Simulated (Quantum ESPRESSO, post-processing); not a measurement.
# Ga2Se2, 2 layers, AA' stacking against a metal electrode: a series in the charge of the slab, part 3 of 3

Wanted: a table for Ga2Se2, 2 layers, AA' stacking against a metal electrode against the charge of the slab, and what can be fitted to it.

Quantum ESPRESSO 7.5; plane-wave DFT, PBE, GBRV ultrasoft pseudopotentials.

So far. Step 4 (SCF with pw.x, 1 ×10¹³ e/cm²): Inside the slab this potential holds the local part of the pseudopotentials, which can be repulsive at the nuclei; only its value in the vacuum has a meaning of its own. Step 5 (Ground state, -1.5 ×10¹³ e/cm²): Inside the slab this potential holds the local part of the pseudopotentials, which can be repulsive at the nuclei; only its value in the vacuum has a meaning of its own.

### Step 6. SCF with pw.x, -3 ×10¹³ e/cm²

Contents of m0.esm.in:

```
&control
  prefix = 'm0.esm'
  outdir = './out'
  pseudo_dir = './pseudo'
  calculation = 'scf'
  tprnfor = .true.
/
&system
  ibrav = 0
  nat = 8
  ntyp = 2
  ecutwfc = 40
  ecutrho = 200
  occupations = 'smearing'
  smearing = 'fd'
  degauss = 0.004
  assume_isolated = 'esm'
  esm_bc = 'bc3'
  tot_charge = -0.03795
/
&electrons
  conv_thr = 1e-08
  mixing_beta = 0.4
  electron_maxstep = 120
  mixing_mode = 'plain'
  startingpot = 'file'
/
ATOMIC_SPECIES
  Se  78.9710  se_pbe_v1.uspp.F.UPF
  Ga  69.7230  ga_pbe_v1.4.uspp.F.UPF
CELL_PARAMETERS angstrom
  3.77044446100000 0.00000000000000 0.00000000000000
  -1.88522223100000 3.26530068700000 0.00000000000000
  0.00000000000000 0.00000000000000 28.33820995300000
ATOMIC_POSITIONS crystal
  Se  0.333333333300 0.666666666700 -0.156032737779
  Ga  0.000000000000 0.000000000000 -0.114269094779
  Ga  0.000000000000 0.000000000000 -0.027935906279
  Se  0.333333333300 0.666666666700 0.013759190521
  Se  0.000000000000 0.000000000000 0.127392985521
  Ga  0.333333333300 0.666666666700 0.169088082321
  Ga  0.333333333300 0.666666666700 0.255421270821
  Se  0.000000000000 0.000000000000 0.297184913821
K_POINTS automatic
  24 24 1 0 0 0
```

Command:

```console
$ cp -r out/m1.esm.save out/m0.esm.save
$ OMP_NUM_THREADS=1 mpirun -n 4 pw.x -nk 4 -in m0.esm.in > m0.esm.out
```

The log of the run:

```text
[banner, memory and clock lines left out]
Program PWSCF v.7.5 starts
[...]
Message from routine setup:
[...]
number of electrons       =       100.04
     number of Kohn-Sham states=           60
     kinetic-energy cutoff     =      40.0000  Ry
     charge density cutoff     =     200.0000  Ry
[...]
number of k points=    61  Fermi-Dirac smearing, width (Ry)=  0.0040
[...]
Dense  grid:   112207 G-vectors     FFT dimensions: (  36,  36, 243)
[...]
The initial density is read from file :
[...]
negative rho (up, down):  5.218E-04 0.000E+00
     Starting wfcs are   64 randomized atomic wfcs
[...]
negative rho (up, down):  4.939E-04 0.000E+00
[...]
estimated scf accuracy    <       0.04726090 Ry
[...]
negative rho (up, down):  4.895E-04 0.000E+00
[...]
estimated scf accuracy    <       6.25650004 Ry
[...]
negative rho (up, down):  4.911E-04 0.000E+00
[...]
estimated scf accuracy    <       0.04599249 Ry
[...]
negative rho (up, down):  4.877E-04 0.000E+00
[...]
estimated scf accuracy    <       0.00885773 Ry
[...]
negative rho (up, down):  4.852E-04 0.000E+00
[...]
estimated scf accuracy    <       0.00773365 Ry
[...]
negative rho (up, down):  4.853E-04 0.000E+00
[...]
estimated scf accuracy    <       0.00559613 Ry
[...]
negative rho (up, down):  4.871E-04 0.000E+00
[...]
estimated scf accuracy    <       0.00363022 Ry
[...]
negative rho (up, down):  4.884E-04 0.000E+00
[...]
estimated scf accuracy    <       0.00191159 Ry
[...]
negative rho (up, down):  4.882E-04 0.000E+00
[...]
estimated scf accuracy    <       0.00132413 Ry
[...]
negative rho (up, down):  4.938E-04 0.000E+00
[...]
estimated scf accuracy    <       0.00122245 Ry
[...]
negative rho (up, down):  4.985E-04 0.000E+00
[...]
estimated scf accuracy    <       0.00013538 Ry
[...]
negative rho (up, down):  4.982E-04 0.000E+00
[...]
estimated scf accuracy    <       0.00003332 Ry
[...]
negative rho (up, down):  4.982E-04 0.000E+00
[...]
estimated scf accuracy    <       0.00003173 Ry
[...]
negative rho (up, down):  4.986E-04 0.000E+00
[...]
estimated scf accuracy    <       0.00003055 Ry
[...]
negative rho (up, down):  4.992E-04 0.000E+00
[...]
estimated scf accuracy    <       0.00002197 Ry
[...]
negative rho (up, down):  4.990E-04 0.000E+00
[...]
estimated scf accuracy    <       0.00001821 Ry
[...]
negative rho (up, down):  4.983E-04 0.000E+00
[...]
estimated scf accuracy    <       0.00001249 Ry
[...]
negative rho (up, down):  4.978E-04 0.000E+00
[...]
estimated scf accuracy    <       0.00000278 Ry
[...]
negative rho (up, down):  4.978E-04 0.000E+00
[...]
estimated scf accuracy    <       0.00000025 Ry
[...]
negative rho (up, down):  4.979E-04 0.000E+00
[...]
estimated scf accuracy    <       0.00000009 Ry
[...]
negative rho (up, down):  4.980E-04 0.000E+00
[...]
estimated scf accuracy    <       0.00000002 Ry
[...]
negative rho (up, down):  4.981E-04 0.000E+00
[...]
the Fermi energy is    -1.1349 ev
!    total energy              =   -1836.12436651 Ry
     estimated scf accuracy    <          6.9E-09 Ry
     smearing contrib. (-TS)   =      -0.00033156 Ry
     internal energy E=F+TS    =   -1836.12403495 Ry
[...]
one-electron contribution = -106237.64232225 Ry
     hartree contribution      =   53117.14000244 Ry
     xc contribution           =    -312.98820244 Ry
     ewald contribution        =   51597.36648730 Ry
     convergence has been achieved in  22 iterations
     negative rho (up, down):  4.981E-04 0.000E+00
[...]
Total force =     0.008119     Total SCF correction =     0.000508
[...]
```

It took 14 min on 4 MPI ranks of Arm Neoverse V1, shared host; peak memory 1.4 GiB.

Read from the output:

| Item | Value |
| --- | --- |
| Fermi energy | -1.135 eV |
| vacuum line at the lower end of the cell, over the Fermi level | 3.943 eV |
| slope of the potential above | -0.5578 eV/Å |
| vacuum line at the upper end of the cell, over the Fermi level | 1.134 eV |

Inside the slab this potential holds the local part of the pseudopotentials, which can be repulsive at the nuclei; only its value in the vacuum has a meaning of its own.

### Step 7. The series side by side

The series in one table:

| the charge of the slab (positive: electrons removed) | electrode's level over the Fermi level (eV) | far face's level over the Fermi level (eV) | field in the gap (eV/Å) |
| --- | --- | --- | --- |
| -3 ×10¹³ e/cm² | 1.134 | 3.943 | -0.5578 |
| -1.5 ×10¹³ e/cm² | 2.488 | 3.93 | -0.279 |
| 0 ×10¹³ e/cm² | 4.628 | 4.628 | 7.183e-05 |
| 1 ×10¹³ e/cm² | 6.266 | 5.284 | 0.1861 |
| 2 ×10¹³ e/cm² | 7.21 | 5.27 | 0.3721 |
| 3 ×10¹³ e/cm² | 8.133 | 5.248 | 0.5581 |
| 4.5 ×10¹³ e/cm² | 9.502 | 5.211 | 0.8372 |
| 6 ×10¹³ e/cm² | 10.86 | 5.177 | 1.116 |
| 7 ×10¹³ e/cm² | 11.77 | 5.158 | 1.302 |
| 8 ×10¹³ e/cm² | 12.68 | 5.136 | 1.488 |

### Step 8. By hand

Last interval: C = Δσ/ΔV = 0.00103 e/Å² / 0.909 V × 1602 = 1.81 µF/cm².

### Step 9. What came out

| Property | Result |
| --- | --- |
| mean capacitance at positive charge | 1.68 μF/cm² |
| effective gap ε₀/C | 5.26 Å |
| top atoms to electrode | 5.75 Å |

In words: The series holds 10 members; mean capacitance at positive charge: 1.68 μF/cm²; effective gap ε₀/C: 5.26 Å; top atoms to electrode: 5.75 Å (PBE, GBRV ultrasoft). Interval by interval C lies between 1.01 and 1.82 µF/cm², least between 0 and 1×10¹³ e/cm², where the slab has few states at the Fermi level. The far face's level moves by 1.35 eV over the series, so the slab's own states take part of the voltage. The labels count charge on the starting cell; on the relaxed cell the densities are 1.027 times as large. Vacuum fills the gap; ions don't answer the charge; added electrons can spill towards the electrode at the most negative charges.

[Logs are printed without paths, hosts, clocks, repeated set-up lines and the standing remarks that a program may print on its own settings, such as how far it seeks lower states.]

[Hosts, paths, dates, database ids (printed as entryN), source tags and the programs' standing remarks are cut or masked in the printed files.]

[Maps of the electrostatic potential energy from the unnamed code leave out the sawtooth potential of an applied field or a dipole correction, so their vacuum need not be flat; planar profiles and work functions include it.]
